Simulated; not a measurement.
# Converging the field response of a CsCaF3 (001), CsF faces film, part 2 of 3

Which settings does the induced dipole of a CsCaF3 (001), CsF faces film need, and which can be cut?

Plane-wave DFT, PBE, built-in PAW (the session's first sound run).

So far, equivalent conductor thickness p/(ε₀AE) (Å): step 2 (single point, setting first choice) 7.00; step 6 (single point, box 27 Å (run 4)) 7.33; step 7 (run, box 27 Å) 7.01; step 8 (single point, box 27 Å (run 5)) 7.00; step 9 (run, box 27 Å (run 2)) 7.00.

**10. Run, box 19 Å**

The cell differs from the one that the last finished run ended in (c 27.040 → 19.040 Å).

Contents of input.yaml:

```yaml
crystal:
  lattice:
    - [4.52, 0.0, 0.0]
    - [0.0, 4.52, 0.0]
    - [0.0, 0.0, 19.04]
  atoms:
    - { symbol: Cs, position: [0.0, 0.0, 0.262605042] }
    - { symbol: F, position: [0.5, 0.5, 0.262605042] }
    - { symbol: Ca, position: [0.5, 0.5, 0.381302521] }
    - { symbol: F, position: [0.0, 0.5, 0.381302521] }
    - { symbol: F, position: [0.5, 0.0, 0.381302521] }
    - { symbol: Cs, position: [0.0, 0.0, 0.5] }
    - { symbol: F, position: [0.5, 0.5, 0.5] }
    - { symbol: Ca, position: [0.5, 0.5, 0.618697479] }
    - { symbol: F, position: [0.0, 0.5, 0.618697479] }
    - { symbol: F, position: [0.5, 0.0, 0.618697479] }
    - { symbol: Cs, position: [0.0, 0.0, 0.737394958] }
    - { symbol: F, position: [0.5, 0.5, 0.737394958] }
kpoints:
  mp_grid: { grid: [6, 6, 1] }
hamiltonian:
  xc: pbe
scf:
  occupations: { method: fixed }
  convergence: { dr2_threshold: 1.0e-10 }
efield:
  axis: 3
  dipole_correction: true
  ramp_position: 0.97
  ramp_width: 0.06
  amplitude: 0.1
output:
  write_potential: true
  write_density: true
  volumetric_format: npy
```

Command:

```
dft run input.yaml --threads 4 --pin off --max-ram 6144MiB --backend cpu --events-out ev --progress --plain --runs-dir out
```

Numbers of over 12 decimals in the logs are rounded to 6 here.

What it wrote:

```text
[...]
Crystal: 12 atoms, lattice volume = 388.995 Å³
Basis set: ecut = 420 eV, 7607 PW (Γ)
Bands: 60, of which v1, the nominal top of the filled ones, is band 48 counted from 1 (47 counted from 0)
Symmetry: 8 space group operations
k-points: 10 of 36
[...]
k-point 0: bands = [... 44 lower, -0.6515, -0.5046, -0.2858, -0.2858, 4.5552, 5.3305, 6.3738, 6.8624, ... 8 higher]
  k-point 1: bands = [... 44 lower, -0.6980, -0.5155, -0.3486, -0.3359, 4.7693, 5.5516, 6.7153, 7.1416, ... 8 higher]
  k-point 2: bands = [... 44 lower, -0.7578, -0.5304, -0.4731, -0.4159, 5.3438, 6.1158, 6.9856, 7.4389, ... 8 higher]
  k-point 9: bands = [... 44 lower, -0.5556, -0.5454, -0.1892, -0.1892, 7.0141, 7.0141, 7.4207, 7.4577, ... 8 higher]
[key lines of the parts left out:]
SCF converged after 13 iterations
Free energy (F): -26324.746276 eV
Fermi energy:    -0.189191 eV
Dipole field:    D = 0.036746 V/Å  (p = 0.078993 e·Å, saw-weighted, corrected)
```

Wall time 2.8 s (4 threads of AMD EPYC 9R45, shared host); peak memory 0.91 GiB.

The dipole corresponds to a conductor 6.996 Å thick, -0.01 % from the first choice, at 0.70 times its CPU time.

**11. Single point, box 23 Å**

The cell differs from the one that the last finished run ended in (c 19.040 → 23.040 Å).

input.yaml, the sections that differ from step 10:

```yaml
crystal:
  lattice:
    - [4.52, 0.0, 0.0]
    - [0.0, 4.52, 0.0]
    - [0.0, 0.0, 23.04]
  atoms:
    - { symbol: Cs, position: [0.0, 0.0, 0.3038194444] }
    - { symbol: F, position: [0.5, 0.5, 0.3038194444] }
    - { symbol: Ca, position: [0.5, 0.5, 0.4019097222] }
    - { symbol: F, position: [0.0, 0.5, 0.4019097222] }
    - { symbol: F, position: [0.5, 0.0, 0.4019097222] }
    - { symbol: Cs, position: [0.0, 0.0, 0.5] }
    - { symbol: F, position: [0.5, 0.5, 0.5] }
    - { symbol: Ca, position: [0.5, 0.5, 0.5980902778] }
    - { symbol: F, position: [0.0, 0.5, 0.5980902778] }
    - { symbol: F, position: [0.5, 0.0, 0.5980902778] }
    - { symbol: Cs, position: [0.0, 0.0, 0.6961805556] }
    - { symbol: F, position: [0.5, 0.5, 0.6961805556] }
# kpoints, hamiltonian, scf, efield, output: as in step 10
```

What it wrote:

```text
[...]
Crystal: 12 atoms, lattice volume = 470.716 Å³
Basis set: ecut = 420 eV, 9213 PW (Γ)
Bands: 60, of which v1, the nominal top of the filled ones, is band 48 counted from 1 (47 counted from 0)
Symmetry: 8 space group operations
k-points: 10 of 36
[...]
k-point 0: bands = [... 44 lower, -1.6109, -1.4641, -1.2451, -1.2451, 3.5649, 4.2944, 4.9060, 5.8845, ... 8 higher]
  k-point 1: bands = [... 44 lower, -1.6573, -1.4750, -1.3080, -1.2952, 3.7761, 4.5143, 5.1615, 6.0802, ... 8 higher]
  k-point 2: bands = [... 44 lower, -1.7171, -1.4898, -1.4324, -1.3752, 4.3520, 5.0880, 5.7831, 6.0457, ... 8 higher]
  k-point 9: bands = [... 44 lower, -1.5149, -1.5049, -1.1485, -1.1485, 6.0519, 6.0519, 6.4579, 6.4940, ... 8 higher]
[key lines of the parts left out:]
SCF converged after 13 iterations
Free energy (F): -26324.746159 eV
Fermi energy:    -1.148539 eV
Dipole field:    D = 0.030372 V/Å  (p = 0.079008 e·Å, saw-weighted, corrected)
```

It took 3.4 s on 4 threads; peak memory 1 GiB; 13 s of CPU time.

The dipole corresponds to a conductor 6.998 Å thick, +0.01 % from the first choice, at 0.84 times its CPU time.

**12. Single point, box 35 Å**

The cell differs from the one that the last finished run ended in (c 23.040 → 35.040 Å).

input.yaml, the sections that differ from step 11:

```yaml
crystal:
  lattice:
    - [4.52, 0.0, 0.0]
    - [0.0, 4.52, 0.0]
    - [0.0, 0.0, 35.04]
  atoms:
    - { symbol: Cs, position: [0.0, 0.0, 0.3710045662] }
    - { symbol: F, position: [0.5, 0.5, 0.3710045662] }
    - { symbol: Ca, position: [0.5, 0.5, 0.4355022831] }
    - { symbol: F, position: [0.0, 0.5, 0.4355022831] }
    - { symbol: F, position: [0.5, 0.0, 0.4355022831] }
    - { symbol: Cs, position: [0.0, 0.0, 0.5] }
    - { symbol: F, position: [0.5, 0.5, 0.5] }
    - { symbol: Ca, position: [0.5, 0.5, 0.5644977169] }
    - { symbol: F, position: [0.0, 0.5, 0.5644977169] }
    - { symbol: F, position: [0.5, 0.0, 0.5644977169] }
    - { symbol: Cs, position: [0.0, 0.0, 0.6289954338] }
    - { symbol: F, position: [0.5, 0.5, 0.6289954338] }
# kpoints, hamiltonian, scf, efield, output: as in step 11
```

What it wrote:

```text
[...]
Crystal: 12 atoms, lattice volume = 715.881 Å³
Basis set: ecut = 420 eV, 14053 PW (Γ)
Bands: 60, of which v1, the nominal top of the filled ones, is band 48 counted from 1 (47 counted from 0)
Symmetry: 8 space group operations
k-points: 10 of 36
[...]
k-point 0: bands = [... 44 lower, -3.1747, -3.0285, -2.8090, -2.8090, 1.9568, 2.4517, 2.7370, 3.3541, ... 8 higher]
  k-point 1: bands = [... 44 lower, -3.2212, -3.0393, -2.8718, -2.8590, 2.1661, 2.6607, 2.9605, 3.5798, ... 8 higher]
  k-point 2: bands = [... 44 lower, -3.2809, -3.0540, -2.9962, -2.9390, 2.7476, 3.2659, 3.5359, 4.1930, ... 8 higher]
  k-point 9: bands = [... 44 lower, -3.0787, -3.0692, -2.7123, -2.7123, 4.4872, 4.4872, 4.8936, 4.9265, ... 8 higher]
[key lines of the parts left out:]
SCF converged after 13 iterations
Free energy (F): -26324.745486 eV
Fermi energy:    -2.712317 eV
Dipole field:    D = 0.019969 V/Å  (p = 0.079000 e·Å, saw-weighted, corrected)
```

Wall time 5.2 s (4 threads); peak memory 1.4 GiB.

The dipole corresponds to a conductor 6.997 Å thick, -0.00 % from the first choice, at 1.3 times its CPU time.

**13. Run, box 27 Å (run 3)**

input.yaml, the sections that differ from step 12:

```yaml
crystal:
  lattice:
    - [4.52, 0.0, 0.0]
    - [0.0, 4.52, 0.0]
    - [0.0, 0.0, 27.04]
  atoms:
    - { symbol: Cs, position: [0.0, 0.0, 0.3328402367] }
    - { symbol: F, position: [0.5, 0.5, 0.3328402367] }
    - { symbol: Ca, position: [0.5, 0.5, 0.4164201183] }
    - { symbol: F, position: [0.0, 0.5, 0.4164201183] }
    - { symbol: F, position: [0.5, 0.0, 0.4164201183] }
    - { symbol: Cs, position: [0.0, 0.0, 0.5] }
    - { symbol: F, position: [0.5, 0.5, 0.5] }
    - { symbol: Ca, position: [0.5, 0.5, 0.5835798817] }
    - { symbol: F, position: [0.0, 0.5, 0.5835798817] }
    - { symbol: F, position: [0.5, 0.0, 0.5835798817] }
    - { symbol: Cs, position: [0.0, 0.0, 0.6671597633] }
    - { symbol: F, position: [0.5, 0.5, 0.6671597633] }
efield:
  axis: 3
  dipole_correction: true
  ramp_position: 0.97
  ramp_width: 0.06
  amplitude: 0.005
# kpoints, hamiltonian, scf, output: as in step 12
```

What it wrote:

```text
[...]
Crystal: 12 atoms, lattice volume = 552.438 Å³
Basis set: ecut = 420 eV, 10795 PW (Γ)
Bands: 60, of which v1, the nominal top of the filled ones, is band 48 counted from 1 (47 counted from 0)
Symmetry: 8 space group operations
k-points: 10 of 36
[...]
k-point 0: bands = [... 44 lower, -2.1132, -2.1132, -2.0940, -2.0940, 3.2251, 3.2925, 4.1037, 4.7711, ... 8 higher]
  k-point 1: bands = [... 44 lower, -2.1757, -2.1632, -2.1563, -2.1348, 3.4453, 3.5031, 4.3254, 5.0125, ... 8 higher]
  k-point 2: bands = [... 44 lower, -2.2994, -2.2789, -2.2333, -2.2051, 4.0249, 4.0734, 4.9396, 5.5594, ... 8 higher]
  k-point 9: bands = [... 44 lower, -2.0166, -2.0166, -1.9977, -1.9977, 5.6056, 5.6056, 5.6523, 5.6523, ... 8 higher]
[key lines of the parts left out:]
SCF converged after 12 iterations
Free energy (F): -26324.742686 eV
Fermi energy:    -1.997748 eV
Dipole field:    D = 0.001294 V/Å  (p = 0.003950 e·Å, saw-weighted, corrected)
```

Elapsed: 3.8 s, on 4 threads; peak memory 1.2 GiB; 14 s of CPU time.

The dipole corresponds to a conductor 6.997 Å thick, -0.00 % from the first choice, at 0.96 times its CPU time.

**14. Single point, box 27 Å (run 6)**

Changes to input.yaml since step 13:

```diff
@@ -30,3 +30,3 @@
   ramp_width: 0.06
-  amplitude: 0.005
+  amplitude: 0.03
 output:
```

What it wrote:

```text
[...]
Crystal: 12 atoms, lattice volume = 552.438 Å³
Basis set: ecut = 420 eV, 10795 PW (Γ)
Bands: 60, of which v1, the nominal top of the filled ones, is band 48 counted from 1 (47 counted from 0)
Symmetry: 8 space group operations
k-points: 10 of 36
[...]
k-point 0: bands = [... 44 lower, -2.1585, -2.1585, -2.0486, -2.0486, 3.1408, 3.3739, 4.0680, 4.7966, ... 8 higher]
  k-point 1: bands = [... 44 lower, -2.2208, -2.2001, -2.1112, -2.0950, 3.3557, 3.5900, 4.2895, 5.0383, ... 8 higher]
  k-point 2: bands = [... 44 lower, -2.2959, -2.2573, -2.2346, -2.1687, 3.9322, 4.1637, 4.9028, 5.5226, ... 8 higher]
  k-point 9: bands = [... 44 lower, -2.0622, -2.0622, -1.9522, -1.9522, 5.5512, 5.5512, 5.7058, 5.7058, ... 8 higher]
[key lines of the parts left out:]
SCF converged after 12 iterations
Free energy (F): -26324.743031 eV
Fermi energy:    -1.952170 eV
Dipole field:    D = 0.007763 V/Å  (p = 0.023700 e·Å, saw-weighted, corrected)
```

Elapsed: 3.9 s, on 4 threads; peak memory 1.2 GiB.

The dipole corresponds to a conductor 6.997 Å thick, -0.00 % from the first choice, at 0.98 times its CPU time.

**15. Single point, box 27 Å (run 7)**

Changes to input.yaml since step 14:

```diff
@@ -30,3 +30,3 @@
   ramp_width: 0.06
-  amplitude: 0.03
+  amplitude: 0.3
 output:
```

What it wrote:

```text
[...]
Crystal: 12 atoms, lattice volume = 552.438 Å³
Basis set: ecut = 420 eV, 10795 PW (Γ)
Bands: 60, of which v1, the nominal top of the filled ones, is band 48 counted from 1 (47 counted from 0)
Symmetry: 8 space group operations
k-points: 10 of 36
[...]
k-point 0: bands = [... 44 lower, -2.5242, -1.7953, -1.5559, -1.5559, 1.9237, 2.7532, 4.2355, 4.4029, ... 8 higher]
  k-point 1: bands = [... 44 lower, -2.5741, -1.8045, -1.6195, -1.6117, 2.1277, 2.9644, 4.4988, 4.6690, ... 8 higher]
  k-point 2: bands = [... 44 lower, -2.6687, -1.8177, -1.7457, -1.7043, 2.7213, 3.5517, 4.7607, 5.1013, ... 8 higher]
  k-point 9: bands = [... 44 lower, -2.3443, -1.8255, -1.4594, -1.4594, 4.8243, 4.8243, 5.1256, 5.2613, ... 8 higher]
[key lines of the parts left out:]
SCF converged after 12 iterations
Free energy (F): -26324.778233 eV
Fermi energy:    -1.459449 eV
Dipole field:    D = 0.077663 V/Å  (p = 0.237103 e·Å, saw-weighted, corrected)
```

Elapsed: 4 s, on 4 threads; peak memory 1.2 GiB; 15 s of CPU time.

The dipole corresponds to a conductor 7.000 Å thick, +0.04 % from the first choice, at 1.0 times its CPU time.

**16. Single point, box 27 Å (run 8)**

Changes to input.yaml since step 15:

```diff
@@ -24,3 +24,3 @@
   occupations: { method: fixed }
-  convergence: { dr2_threshold: 1.0e-10 }
+  convergence: { dr2_threshold: 0.0001 }
 efield:
@@ -30,3 +30,3 @@
   ramp_width: 0.06
-  amplitude: 0.3
+  amplitude: 0.1
 output:
```

What it wrote:

```text
[...]
Crystal: 12 atoms, lattice volume = 552.438 Å³
Basis set: ecut = 420 eV, 10795 PW (Γ)
Bands: 60, of which v1, the nominal top of the filled ones, is band 48 counted from 1 (47 counted from 0)
Symmetry: 8 space group operations
k-points: 10 of 36
[...]
k-point 0: bands = [... 44 lower, -2.2893, -2.1429, -1.9235, -1.9235, 2.8619, 3.6201, 3.8000, 4.8720, ... 8 higher]
  k-point 1: bands = [... 44 lower, -2.3359, -2.1538, -1.9864, -1.9736, 3.0721, 3.8417, 4.0211, 5.1404, ... 8 higher]
  k-point 2: bands = [... 44 lower, -2.3955, -2.1686, -2.1108, -2.0536, 3.6503, 4.4167, 4.6287, 5.3542, ... 8 higher]
  k-point 9: bands = [... 44 lower, -2.1934, -2.1838, -1.8270, -1.8270, 5.3731, 5.3731, 5.7807, 5.8146, ... 8 higher]
[key lines of the parts left out:]
SCF converged after 8 iterations
Free energy (F): -26324.746621 eV
Fermi energy:    -1.826958 eV
Dipole field:    D = 0.025860 V/Å  (p = 0.078949 e·Å, saw-weighted, corrected)
```

Elapsed: 3.6 s, on 4 threads; peak memory 1.2 GiB.

The dipole corresponds to a conductor 6.992 Å thick, -0.07 % from the first choice, at 0.93 times its CPU time.

**17. Run, box 27 Å (run 4)**

Changes to input.yaml since step 16:

```diff
@@ -24,3 +24,3 @@
   occupations: { method: fixed }
-  convergence: { dr2_threshold: 0.0001 }
+  convergence: { dr2_threshold: 1.0e-06 }
 efield:
```

What it wrote:

```text
[...]
Crystal: 12 atoms, lattice volume = 552.438 Å³
Basis set: ecut = 420 eV, 10795 PW (Γ)
Bands: 60, of which v1, the nominal top of the filled ones, is band 48 counted from 1 (47 counted from 0)
Symmetry: 8 space group operations
k-points: 10 of 36
[...]
k-point 0: bands = [... 44 lower, -2.2865, -2.1403, -1.9209, -1.9209, 2.8628, 3.6212, 3.7992, 4.8726, ... 8 higher]
  k-point 1: bands = [... 44 lower, -2.3331, -2.1512, -1.9838, -1.9710, 3.0730, 3.8428, 4.0202, 5.1408, ... 8 higher]
  k-point 2: bands = [... 44 lower, -2.3928, -2.1659, -2.1082, -2.0510, 3.6511, 4.4177, 4.6278, 5.3548, ... 8 higher]
  k-point 9: bands = [... 44 lower, -2.1906, -2.1811, -1.8244, -1.8244, 5.3735, 5.3735, 5.7814, 5.8153, ... 8 higher]
[key lines of the parts left out:]
SCF converged after 9 iterations
Free energy (F): -26324.746626 eV
Fermi energy:    -1.824366 eV
Dipole field:    D = 0.025873 V/Å  (p = 0.078989 e·Å, saw-weighted, corrected)
```

Elapsed: 3.7 s, on 4 threads; peak memory 1.2 GiB.

The dipole corresponds to a conductor 6.996 Å thick, -0.02 % from the first choice, at 0.94 times its CPU time.

**18. Single point, box 27 Å (run 9)**

Changes to input.yaml since step 17:

```diff
@@ -24,3 +24,3 @@
   occupations: { method: fixed }
-  convergence: { dr2_threshold: 1.0e-06 }
+  convergence: { dr2_threshold: 1.0e-08 }
 efield:
```

What it wrote:

```text
[...]
Crystal: 12 atoms, lattice volume = 552.438 Å³
Basis set: ecut = 420 eV, 10795 PW (Γ)
Bands: 60, of which v1, the nominal top of the filled ones, is band 48 counted from 1 (47 counted from 0)
Symmetry: 8 space group operations
k-points: 10 of 36
[...]
k-point 0: bands = [... 44 lower, -2.2864, -2.1400, -1.9206, -1.9206, 2.8627, 3.6212, 3.7989, 4.8725, ... 8 higher]
  k-point 1: bands = [... 44 lower, -2.3330, -2.1509, -1.9836, -1.9708, 3.0728, 3.8428, 4.0200, 5.1407, ... 8 higher]
  k-point 2: bands = [... 44 lower, -2.3927, -2.1657, -2.1079, -2.0508, 3.6510, 4.4177, 4.6276, 5.3548, ... 8 higher]
  k-point 9: bands = [... 44 lower, -2.1906, -2.1808, -1.8241, -1.8241, 5.3735, 5.3735, 5.7814, 5.8152, ... 8 higher]
[key lines of the parts left out:]
SCF converged after 11 iterations
Free energy (F): -26324.746626 eV
Fermi energy:    -1.824103 eV
Dipole field:    D = 0.025877 V/Å  (p = 0.079002 e·Å, saw-weighted, corrected)
```

Elapsed: 3.8 s, on 4 threads; peak memory 1.2 GiB; 14 s of CPU time.

The dipole corresponds to a conductor 6.997 Å thick, -0.00 % from the first choice, at 0.97 times its CPU time.

**19. Run, box 27 Å (run 5)**

This step: plane-wave DFT, LDA, built-in PAW.

Changes to input.yaml since step 18:

```diff
@@ -21,6 +21,6 @@
 hamiltonian:
-  xc: pbe
+  xc: lda
 scf:
   occupations: { method: fixed }
-  convergence: { dr2_threshold: 1.0e-08 }
+  convergence: { dr2_threshold: 1.0e-10 }
 efield:
```

What it wrote:

```text
[...]
Crystal: 12 atoms, lattice volume = 552.438 Å³
Basis set: ecut = 420 eV, 10795 PW (Γ)
Bands: 60, of which v1, the nominal top of the filled ones, is band 48 counted from 1 (47 counted from 0)
Symmetry: 8 space group operations
k-points: 10 of 36
[...]
k-point 0: bands = [... 44 lower, -2.6833, -2.5402, -2.3242, -2.3242, 2.7448, 3.4077, 3.6755, 4.4745, ... 8 higher]
  k-point 1: bands = [... 44 lower, -2.7331, -2.5524, -2.3910, -2.3774, 2.9758, 3.6672, 3.9107, 4.7438, ... 8 higher]
  k-point 2: bands = [... 44 lower, -2.7927, -2.5695, -2.5230, -2.4597, 3.5673, 4.2747, 4.5375, 5.0093, ... 8 higher]
  k-point 9: bands = [... 44 lower, -2.5805, -2.5805, -2.2202, -2.2202, 5.0608, 5.0608, 5.3727, 5.5239, ... 8 higher]
[key lines of the parts left out:]
SCF converged after 12 iterations
Free energy (F): -25636.663096 eV
Fermi energy:    -2.220220 eV
Dipole field:    D = 0.026094 V/Å  (p = 0.079664 e·Å, saw-weighted, corrected)
```

Elapsed: 3.9 s, on 4 threads; peak memory 1.1 GiB.

The dipole corresponds to a conductor 7.056 Å thick, +0.84 % from the first choice, at 0.99 times its CPU time.

[end of part 2 of 3]

[Logs are printed without paths, hosts, clocks, repeated set-up lines and the standing remarks that a program may print on its own settings, such as how far it seeks lower states.]

[Hosts, paths, dates, database ids (printed as entryN), source tags and the programs' standing remarks are cut or masked in the printed files.]

[Maps of the electrostatic potential energy from the program leave out the sawtooth potential of an applied field or a dipole correction, so their vacuum need not be flat; planar profiles and work functions include it.]
